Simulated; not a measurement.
# Quasiparticle gap of MoSeO (2H monolayer (Janus))

Aim: the quasiparticle gap of MoSeO (2H monolayer (Janus)), starting from LDA.

Main program and level: unnamed code; LDA, then G0W0 on it, plane waves, PAW.

**1. Starting point**

The cell holds 3 atoms: 1 Mo, 1 O and 1 Se. Its edges and angles: a = 3.254 Å, b = 3.254 Å, c = 33.600 Å, α = 90.0°, β = 90.0°, γ = 120.0°. Vacuum lies along c.

The start is a generated structure, not a measured one. The Coulomb interaction is cut off across the vacuum.

The logs state that the PAW files were generated under PBE.

**2. Relaxation**

The structure is relaxed first.

This step: DFT, LDA, plane waves, PAW; PAW set soft_1.

input.yaml

```yaml
crystal:
  lattice:
    - [3.254361665, 0.0, 0.0]
    - [-1.6271808325, 2.818359875, 0.0]
    - [0.0, 0.0, 33.6]
  atoms:
    - { symbol: Mo, position: [0.3333333333, 0.6666666667, 0.5] }
    - { symbol: O, position: [0.6666666667, 0.3333333333, 0.5472840324] }
    - { symbol: Se, position: [0.6666666667, 0.3333333333, 0.4527159676] }
  periodic: [true, true, false]
kpoints:
  mp_grid: { grid: [9, 9, 1] }
hamiltonian:
  xc: lda
  pseudopotentials: { kind: paw, paw: { folder: soft_1 }, xc_functional: pbe }
scf:
  occupations: { method: fermi_dirac, width: 0.02 }
relax:
  f_tol: 0.01
  max_steps: 100
  cell: {}
```

On the command line:

```bash
> dft run input.yaml --threads 4 --pin off --max-ram 17510MiB --backend cpu --events-out ev --progress --plain --runs-dir out
```

Numbers of over 12 decimals in the logs are rounded to 6 here.

Log:

```text
Engine: dft, aarch64-unknown-linux-gnu
Pseudopotentials: kind: paw
Pseudopotential: Mo, paw, valence charge 14, recommended cutoff 420 eV (normal), soft_1/Mo.paw
Pseudopotential: O, paw, valence charge 6, recommended cutoff 420 eV (normal), soft_1/O.paw
Pseudopotential: Se, paw, valence charge 16, recommended cutoff 420 eV (normal), soft_1/Se.paw
Functional definition: SPW92
  exchange = slater_x
  correlation = pw_c
Crystal: 3 atoms, lattice volume = 308.178 Å³
Basis set: ecut = 420 eV, 6149 PW (Γ)
Bands: 22, of which v1, the nominal top of the filled ones, is band 18 counted from 1 (17 counted from 0)
Symmetry: 6 space group operations
Space group: P3m1 (ITA 156), of the structure as read, at distance tolerance 6.8e-5 Å
k-points: 12 of 81 (time reversal used)
Non-local potential: Mo, projectors of the file, l = 0: 3, l = 1: 2, l = 2: 2, l = 3: 1
Non-local potential: O, projectors of the file, l = 0: 2, l = 1: 2, l = 2: 1
Non-local potential: Se, projectors of the file, l = 0: 2, l = 1: 2, l = 2: 3, l = 3: 1
PAW form: soft (Blöchl's): semilocal exchange-correlation on the pseudo side does not see the compensation charge
PAW frozen core: Mo, regenerated for the run's functional, and the local potential with it (the file was generated under x = pbe(κ = 0.804, μ = 0.219515), c = pbe(β = 0.066725))
PAW frozen core: O, regenerated for the run's functional, and the local potential with it (the file was generated under x = pbe(κ = 0.804, μ = 0.219515), c = pbe(β = 0.066725))
PAW frozen core: Se, regenerated for the run's functional, and the local potential with it (the file was generated under x = pbe(κ = 0.804, μ = 0.219515), c = pbe(β = 0.066725))
PAW one-centre angular grid: Mo, 590 points (default); XC on 64 Gauss nodes
PAW one-centre angular grid: O, 110 points (default); XC on 64 Gauss nodes
PAW one-centre angular grid: Se, 590 points (default); XC on 64 Gauss nodes
Initial density: superposition of atomic densities (neutral atoms: chi_scale 0, normalization atom)
Initial wavefunctions: pseudopotential atomic-orbital guess
Functional: x = slater, c = lda
SCF iter   1: F=—  HF=-10783.677104 eV  |F-HF|=—  |Δ(HF+E_count)|=         —  Δρ=6.23e-2  dr2=2.26e1  ethr=3.10e-3  ⟨swp⟩=14.3  Hψ=2074  notcnv=0
preconditioner: auto → Resta (q_TF=auto, 1.908 Å⁻¹)  ε∞=1.9  [insulator: Δε(μ)=0.921 eV  Ē_g=9.283 eV  σ=0.020 eV  W_gap=1.00  n_scr=20 (ndim 8)  ℏωp=9.0 eV  f_vac=0.800  D(μ)=0.00/eV (n_scr^D=0)  ε∞_Penn≈1.9  vacuum switching on, ρ_ref=6.2e-3 e/Å³]
SCF iter   2: F=—  HF=-10796.302786 eV  |F-HF|=—  |Δ(HF+E_count)|=    1.26e1  Δρ=1.86e-1  dr2=2.93e2  ethr=3.10e-3  ⟨swp⟩=6.8  Hψ=1012  notcnv=0  defer=1  recentre
preconditioner: auto → LDOS  [metal: Δε(μ)=0.023 eV  Ē_g=8.178 eV  σ=0.020 eV  W_gap=0.28  n_scr=20 (ndim 8)  ℏωp=9.0 eV  f_vac=0.805  D(μ)=4.08/eV (n_scr^D=16)  β→1.0]
SCF iter   3: F=—  HF=-10781.488457 eV  |F-HF|=—  |Δ(HF+E_count)|=    1.48e1  Δρ=4.11e-2  dr2=1.17e1  ethr=3.10e-3  ⟨swp⟩=5.0  Hψ=918  notcnv=0  defer=1
SCF iter   4: F=—  HF=-10780.012622 eV  |F-HF|=—  |Δ(HF+E_count)|=    1.48e0  Δρ=1.20e-2  dr2=2.28e0  ethr=3.10e-3  ⟨swp⟩=3.9  Hψ=669  notcnv=0
SCF iter   5: F=—  HF=-10779.836693 eV  |F-HF|=—  |Δ(HF+E_count)|=   1.76e-1  Δρ=6.62e-3  dr2=1.88e-1  ethr=3.10e-3  ⟨swp⟩=2.8  Hψ=449  notcnv=0
SCF iter   6: F=—  HF=-10779.839785 eV  |F-HF|=—  |Δ(HF+E_count)|=   3.09e-3  Δρ=5.20e-3  dr2=3.39e-1  ethr=5.23e-4  ⟨swp⟩=3.1  Hψ=590  notcnv=0
SCF iter   7: F=—  HF=-10779.808864 eV  |F-HF|=—  |Δ(HF+E_count)|=   3.09e-2  Δρ=1.13e-3  dr2=1.11e-2  ethr=5.23e-4  ⟨swp⟩=2.9  Hψ=468  notcnv=0
SCF iter   8: F=—  HF=-10779.808468 eV  |F-HF|=—  |Δ(HF+E_count)|=   3.96e-4  Δρ=2.68e-4  dr2=3.72e-4  ethr=3.09e-5  ⟨swp⟩=2.9  Hψ=506  notcnv=0
SCF iter   9: F=—  HF=-10779.808502 eV  |F-HF|=—  |Δ(HF+E_count)|=   3.45e-5  Δρ=1.18e-4  dr2=2.60e-5  ethr=1.03e-6  ⟨swp⟩=3.1  Hψ=499  notcnv=0
SCF iter  10: F=—  HF=-10779.808390 eV  |F-HF|=—  |Δ(HF+E_count)|=   1.12e-4  Δρ=8.74e-5  dr2=5.72e-5  ethr=7.22e-8  ⟨swp⟩=3.0  Hψ=509  notcnv=0
SCF iter  11: F=—  HF=-10779.808386 eV  |F-HF|=—  |Δ(HF+E_count)|=   4.15e-6  Δρ=2.45e-5  dr2=5.00e-6  ethr=7.22e-8  ⟨swp⟩=1.7  Hψ=310  notcnv=0
SCF iter  12: F=-10779.808385 eV  HF=-10779.808386 eV  |F-HF|=2.55e-8  |Δ(HF+E_count)|=   2.98e-7  Δρ=3.46e-6  dr2=2.95e-8  ethr=2.78e-10  ⟨swp⟩=7.0  Hψ=1559  notcnv=0
SCF 1 converged in 12 iterations: F = -10779.808385 eV  dr2 = 2.95e-8
  greatest PAW one-centre occupation: 1.000 electrons in one spin orbital (limit 2), on the Se atom at site 2 (counted from 0), in its partial waves of l = 2
relax step   1: F+E_penalty+E_count = -10779.80838549 eV  Δ(F+E_penalty+E_count) = +0.000e0 eV  max|allowed force component| = 6.204e0 eV/Å  Δτ_max = 0.0000 Å  P = -12.069 N/m  Ω = 308.178 Å³  fix = [c, alpha, beta]  reactions: c -0.000 N/m  (12 SCF iters, dr2 threshold 1.00e-7 eV, accepted)
[... from here on, the SCF cycles and remarks between the steps are left out ...]
relax step   2: F+E_penalty+E_count = -10781.51601250 eV  Δ(F+E_penalty+E_count) = -1.708e0 eV  max|allowed force component| = 2.923e0 eV/Å  Δτ_max = 0.1974 Å  P = -14.725 N/m  Ω = 304.109 Å³  energy of the carried Pulay correction = +9.670e-4 eV  fix = [c, alpha, beta]  reactions: c -0.000 N/m  (9 SCF iters, dr2 threshold 3.00e-7 eV, accepted)
relax step   3: F+E_penalty+E_count = -10782.09725176 eV  Δ(F+E_penalty+E_count) = -5.812e-1 eV  max|allowed force component| = 1.899e0 eV/Å  Δτ_max = 0.1919 Å  P = -5.241 N/m  Ω = 285.521 Å³  energy of the carried Pulay correction = +5.554e-3 eV  fix = [c, alpha, beta]  reactions: c -0.000 N/m  (8 SCF iters, dr2 threshold 3.00e-7 eV, accepted)
relax step   4: F+E_penalty+E_count = -10782.36379319 eV  Δ(F+E_penalty+E_count) = -2.665e-1 eV  max|allowed force component| = 8.372e-1 eV/Å  Δτ_max = 0.1199 Å  P = -0.530 N/m  Ω = 263.669 Å³  energy of the carried Pulay correction = +1.133e-2 eV  fix = [c, alpha, beta]  reactions: c -0.000 N/m  (9 SCF iters, dr2 threshold 3.00e-7 eV, accepted)
relax step   5: F+E_penalty+E_count = -10782.37964848 eV  Δ(F+E_penalty+E_count) = -1.586e-2 eV  max|allowed force component| = 2.732e-1 eV/Å  Δτ_max = 0.0268 Å  P = -0.235 N/m  Ω = 264.028 Å³  energy of the carried Pulay correction = +1.123e-2 eV  fix = [c, alpha, beta]  reactions: c -0.000 N/m  (7 SCF iters, dr2 threshold 3.00e-7 eV, accepted)
relax step   6: F+E_penalty+E_count = -10782.38102119 eV  Δ(F+E_penalty+E_count) = -1.373e-3 eV  max|allowed force component| = 3.660e-2 eV/Å  Δτ_max = 0.0061 Å  P = +0.126 N/m  Ω = 263.659 Å³  energy of the carried Pulay correction = +1.133e-2 eV  fix = [c, alpha, beta]  reactions: c +0.000 N/m  (7 SCF iters, dr2 threshold 3.00e-7 eV, accepted)
relax step   7: F+E_penalty+E_count = -10782.38100846 eV  Δ(F+E_penalty+E_count) = +1.273e-5 eV  max|allowed force component| = 4.542e-3 eV/Å  Δτ_max = 0.0010 Å  P = -0.025 N/m  Ω = 263.870 Å³  energy of the carried Pulay correction = +1.127e-2 eV  fix = [c, alpha, beta]  reactions: c -0.000 N/m  (5 SCF iters, dr2 threshold 8.37e-8 eV, accepted)
relax step   8: F+E_penalty+E_count = -10782.37616133 eV  Δ(F+E_penalty+E_count) = +4.847e-3 eV  max|allowed force component| = 4.105e-3 eV/Å  Δτ_max = 0.0000 Å  P = -0.151 N/m  Ω = 263.870 Å³  fix = [c, alpha, beta]  reactions: c -0.000 N/m  stress off target by 1.51e-1 N/m on what of the cell is left free  SCF on the basis re-selected at this cell (its energy is not comparable with the rows above)  (9 SCF iters)
relax step   9: F+E_penalty+E_count = -10782.37630163 eV  Δ(F+E_penalty+E_count) = -1.403e-4 eV  max|allowed force component| = 3.473e-3 eV/Å  Δτ_max = 0.0008 Å  P = +0.014 N/m  Ω = 263.498 Å³  energy of the carried Pulay correction = +9.646e-5 eV  fix = [c, alpha, beta]  reactions: c +0.000 N/m  (6 SCF iters, dr2 threshold 3.27e-8 eV, accepted)
relax step  10: F+E_penalty+E_count = -10782.37621044 eV  Δ(F+E_penalty+E_count) = +9.119e-5 eV  max|allowed force component| = 3.544e-3 eV/Å  Δτ_max = 0.0000 Å  P = +0.012 N/m  Ω = 263.498 Å³  fix = [c, alpha, beta]  reactions: c +0.000 N/m  stress off target by 1.21e-2 N/m on what of the cell is left free  SCF on the basis re-selected at this cell (its energy is not comparable with the rows above)  (9 SCF iters)
basis re-selected at this cell: Δ(F+E_penalty+E_count) = +9.119e-5 eV, ΔP = -0.002 N/m vs the last step (what re-selecting the basis moved, of the pressure what is left beyond the Pulay correction that the steps carried, after the strain that the cell walked since its last selection, with what the two solves' SCF thresholds leave and, on support functions, any second-order correction that the steps lacked; it is no m [...]
SCF converged after 9 iterations
Free energy (F): -10782.376210 eV
Harris-Foulkes:  -10782.376210 eV  (|F-HF|=6.55e-11)
Internal energy: -10782.376210 eV  (E = F + TS)
E sigma→0 (E₀):  -10782.376210 eV
Fermi energy:    -5.070617 eV
--- Per-component energies (eV) ---
  E_band       = -1146.415547
  E_kinetic    = 703.132757
  E_local      = -108556.359330  (includes V_loc(G=0)·N_el)
  E_nonlocal   = -143.769216
  E_hartree    = 53826.015195
  E_xc         = -331.304899
  E_vxc        = -401.619106  (∫ρ·V_xc dr)
  E_paw        = -5296.105088  (= ΣΔE_a)
  E_vpaw       = -399.831479  (= ΣTr[D̂ρ^β])
  E_aug_tail   = 0.000440  (compensation charges beyond the density's cutoff)
  E_ewald      = 49013.226832
  E_core_change = 2.787097  (= ΣΔE_core)
  E_smearing   = -0.000000  (= −TS)
  E_closure    = 0.000000  (closes the sum)
  Σ components = -10782.376210   (vs F -10782.376210, Δ=0.00e0)
--- Forces (eV/Å), atoms counted from 1 ---
  atom   1  Mo     0.00000000    -0.00000000     0.00455532
  atom   2  O      0.00000000    -0.00000000    -0.00251529
  atom   3  Se     0.00000000    -0.00000000     0.00104620
  max |Σ_I F_I| component: 3.09e-3 eV/Å
--- 2D stress c σ (N/m, compression-positive) ---
        0.012103      -0.000000      -0.000000
       -0.000000       0.012103      -0.000000
       -0.000000      -0.000000       0.000000
  P = ½ c Tr σ = 0.0121 N/m
--- Relaxed structure (8 steps of the walk, 8 accepted, 2 SCFs on fresh bases) ---
  F+E_penalty+E_count = -10782.37621044 eV   max|allowed force component| = 3.544e-3 eV/Å   (the final SCF, on the basis selected at the relaxed cell)
  cell:  # Å, volume = 263.4978 Å³
    - [3.009217, -1.8144327255184553e-17, 0]
    - [-1.504609, 2.606059, 0]
    - [0, 0, 33.6]
  atoms:
    - { symbol: Mo, position: [0.333333, 0.666667, 0.506598] }
    - { symbol: O, position: [0.666667, 0.333333, 0.539064] }
    - { symbol: Se, position: [0.666667, 0.333333, 0.454338] }
```

Wall time 21 s (4 threads of Arm Neoverse V1, shared host); peak memory 0.55 GiB; 77 s of CPU time.

The steps of the relaxation:

```tsv
step	energy less that of the first step (eV)	largest force component (eV/Å)	volume (Å³)
1	0.0000	6.2045	308.18
2	-1.7076	2.9231	304.11
3	-2.2889	1.8991	285.52
4	-2.5554	0.8372	263.67
5	-2.5713	0.2732	264.03
6	-2.5726	0.0366	263.66
7	-2.5726	0.0045	263.87
8*	-2.5678	0.0041	263.87
9	-2.5679	0.0035	263.50
10*	-2.5678	0.0035	263.50
```

Relaxation steps marked * repeat the geometry before them on a plane-wave basis chosen anew for their cell, so energy and pressure can jump there.

Forces are held to the 6 operations that the run works with; a distortion that breaks them can't arise in this run.

```tsv
cell as run	before	after	change
a (Å)	3.254	3.009	-7.5 %
b (Å)	3.254	3.009	-7.5 %
```

The atoms that moved most (Å, along periodic axes as changes of fractional coordinates times the final cell, across vacuum about the mean position):

```tsv
atom	dx	dy	dz	length
O2	0.000	0.000	-0.276	0.276
Mo1	0.000	0.000	0.222	0.222
Se3	0.000	0.000	0.055	0.055
```

Final coordinates:

```xyz
3
Lattice="3.0092 0.0000 0.0000 -1.5046 2.6061 0.0000 0.0000 0.0000 33.6000" Properties=species:S:1:pos:R:3
Mo    0.0000    1.7374   17.0217
O     1.5046    0.8687   18.1125
Se    1.5046    0.8687   15.2658
```

**3. Bands along the symmetry lines**

Levels along a band path and on the mesh show where this functional puts the band edges.

The cell differs from the one that the last finished run ended in (c 33.600 → 28.900 Å).

input.yaml

```yaml
crystal:
  lattice:
    - [3.0092173086, 0.0, 0.0]
    - [-1.5046086543, 2.6060586348, 0.0]
    - [0.0, 0.0, 28.9]
  atoms:
    - { symbol: Mo, position: [0.3333333333, 0.6666666667, 0.5115069025] }
    - { symbol: O, position: [0.6666666667, 0.3333333333, 0.5492521945] }
    - { symbol: Se, position: [0.6666666667, 0.3333333333, 0.4507478055] }
  periodic: [true, true, false]
kpoints:
  mp_grid: { grid: [9, 9, 1] }
  band_path:
    path:
      - [0, 0, 0]
      - [0.5, 0, 0]
      - [0.3333333333333, 0.3333333333333, 0]
      - [0, 0, 0]
    npoints: 10
hamiltonian:
  xc: lda
  pseudopotentials: { kind: paw, paw: { folder: soft_1 }, xc_functional: pbe }
scf:
  occupations: { method: fermi_dirac, width: 0.02 }
  n_extra_bands: 5
output:
  eigenvalues: true
  forces: true
  stress: true
  write_density: true
  write_potential: true
  elf: true
  volumetric_format: npy
```

Log:

```text
[...]
Crystal: 3 atoms, lattice volume = 226.639 Å³
Basis set: ecut = 420 eV, 4309 PW (Γ)
Bands: 23, of which v1, the nominal top of the filled ones, is band 18 counted from 1 (17 counted from 0)
Symmetry: 6 space group operations
[...]
k-points: 12 of 81 (time reversal used)
[...]
SCF iter   1: F=—  HF=-10785.306806 eV  |F-HF|=—  |Δ(HF+E_count)|=         —  Δρ=6.52e-2  dr2=1.19e1  ethr=3.10e-3  ⟨swp⟩=15.2  Hψ=2398  notcnv=0
[...]
SCF iter  11: F=-10782.376131 eV  HF=-10782.376131 eV  |F-HF|=1.80e-9  |Δ(HF+E_count)|=   1.96e-8  Δρ=1.47e-6  dr2=3.04e-9  ethr=2.78e-10  ⟨swp⟩=27.2  Hψ=3268  notcnv=0
SCF 1 converged in 11 iterations: F = -10782.376131 eV  dr2 = 3.04e-9
[...]
NSCF: frozen V_eff on 31 k-points
WARN: The output density's exchange-correlation potential varies sharply where the density is thin. Do not read a vacuum level from v_tot or v_xc, or from such a field of the output density. On a cell that repeats whose density bears no net charge and no dipole along the vacuum's axis use v_es (v_loc + v_h of the components); under efield.dipole_correction with no amplitude use v_es + v_field, which holds any externa [...]
SCF converged after 11 iterations
Free energy (F): -10782.376131 eV
[...]
Internal energy: -10782.376131 eV  (E = F + TS)
E sigma→0 (E₀):  -10782.376131 eV
Fermi energy:    -5.070592 eV
[...]
--- Forces (eV/Å), atoms counted from 1 ---
  atom   1  Mo    -0.00000000     0.00000000     0.00493958
  atom   2  O     -0.00000000     0.00000000    -0.00543695
  atom   3  Se    -0.00000000     0.00000000     0.00029546
  max |Σ_I F_I| component: 2.02e-4 eV/Å
--- 2D stress c σ (N/m, compression-positive) ---
        0.012216       0.000000       0.000000
        0.000000       0.012216       0.000000
        0.000000       0.000000       0.000000
  P = ½ c Tr σ = 0.0122 N/m
--- Band table (eV; the first three rows and the last of 12) ---
  k-point 0: bands = [... 14 lower, -9.4568, -7.2319, -7.2319, -5.5031, -3.3500, -3.3500, -2.3776, -2.3776, ... 1 higher]
  k-point 1: bands = [... 14 lower, -9.3199, -7.6850, -7.3914, -5.7140, -3.5009, -3.2540, -3.0739, -2.4089, ... 1 higher]
  k-point 2: bands = [... 14 lower, -9.5019, -8.5375, -7.5744, -6.4190, -4.1761, -3.4183, -2.9099, -2.0931, ... 1 higher]
  k-point 11: bands = [... 14 lower, -10.4622, -9.7116, -8.5991, -6.7445, -4.6242, -3.1801, -2.2434, -1.7553, ... 1 higher]
```

Wall time 5.1 s (4 threads); peak memory 0.5 GiB.

This step gave:

| Property | Result |
| --- | --- |
| filled bands | 18 |
| gap | 0.8790 eV |
| valence top at | Γ |
| conduction bottom at | K |
| least direct gap | 2.116 eV |
| cell height | 28.9 Å |
| thickness between outer atoms | 2.847 Å |
| ionisation potential (top face) | 6.658 eV |
| electron affinity (top face) | 5.779 eV |

Over mesh and path the gap is 0.879 eV, from k = Γ to k = (0.333, 0.333, 0.000). The least direct gap found is 2.116 eV, at k = (0.111, 0.111, 0.000). The program's warnings for this run: xc potential rough in thin density.

Electronic bands along the path, in eV, zero at the top of the highest nominally filled band:

```tsv
point	band 15	band 16	band 17	band 18	band 19	band 20	band 21	band 22
Γ	-3.95	-1.73	-1.73	0.00	2.15	2.15	3.13	3.13
halfway	-4.25	-3.11	-2.07	-1.10	1.25	2.02	2.70	3.52
M	-4.98	-3.05	-1.79	-1.17	1.42	2.02	2.97	3.93
halfway	-4.60	-3.41	-3.05	-1.03	1.17	2.25	3.21	3.36
K	-4.96	-4.21	-3.10	-1.24	0.88	2.32	3.26	3.75
halfway	-4.15	-3.21	-2.63	-1.09	1.14	1.98	2.58	3.56
Γ	-3.95	-1.73	-1.73	0.00	2.15	2.15	3.13	3.13
```

Valence density in the ca plane at fractional y = 0.333, with atoms of O and Se within 0.2 Å of it. It is the smooth field of the valence electrons, not physical close to the nuclei.

Values in e/Å³, 5 rows by 16 columns, each cell a mean:
```
 0  0  0  0  0  0  1  3  0  1  1  0  0  0  0  0
 0  0  0  0  0  0  1 22  1  2  5  0  0  0  0  0
 0  0  0  0  0  0  1  4  0  1  2  0  0  0  0  0
 0  0  0  0  0  0  0  0  1  1  0  0  0  0  0  0
 0  0  0  0  0  0  0  0  1  1  0  0  0  0  0  0
```
Columns run along c (16.0 Å, from fractional 0.20 to 0.76 of the cell), rows up along a (3.0 Å). Atoms in or near the plane, at fractional coordinates: O at (0.55, 0.67), Se at (0.45, 0.67).

Electrostatic potential energy in the ca plane at fractional y = 0.333, with atoms of O and Se within 0.2 Å of it. With pseudopotentials it is smooth inside the atoms' cores, unlike the true potential.

Values in eV, 5 rows by 16 columns, each cell a mean:
```
 -1  -1  -1  -1  -4 -19 -18 -10 -17  -4   1   1   1   1   1   1
 -1  -1  -1  -1  -5 -11 -15  -8 -26 -11   1   1   1   1   1   1
 -1  -1  -1  -1  -4 -18 -18 -10 -18  -4   1   1   1   1   1   1
 -1  -1  -1  -1  -2  -7  -9 -22 -10   0   1   1   1   1   1   1
 -1  -1  -1  -1  -2  -7  -9 -22  -9   0   1   1   1   1   1   1
```
Columns run along c (16.0 Å, from fractional 0.25 to 0.81 of the cell; values clipped at the 3rd and 97th percentile), rows up along a (3.0 Å). Atoms in or near the plane, at fractional coordinates: O at (0.55, 0.67), Se at (0.45, 0.67).

[end of part 1 of 2]

[Paths, hosts, dates, memory and timing lines, banners, echoed tables and standing remarks are left out of the program output.]

[Logs are printed without paths, hosts, clocks, repeated set-up lines and the standing remarks that a program may print on its own settings, such as how far it seeks lower states.]

[Runs of the session that timed out or met a known fault of the program may be left out.]

[Cells called generated may have been cut or substituted from an entry of the Crystallography Open Database or the Materials Project.]

[Hosts, paths, dates, database ids (printed as entryN), source tags and the programs' standing remarks are cut or masked in the printed files.]
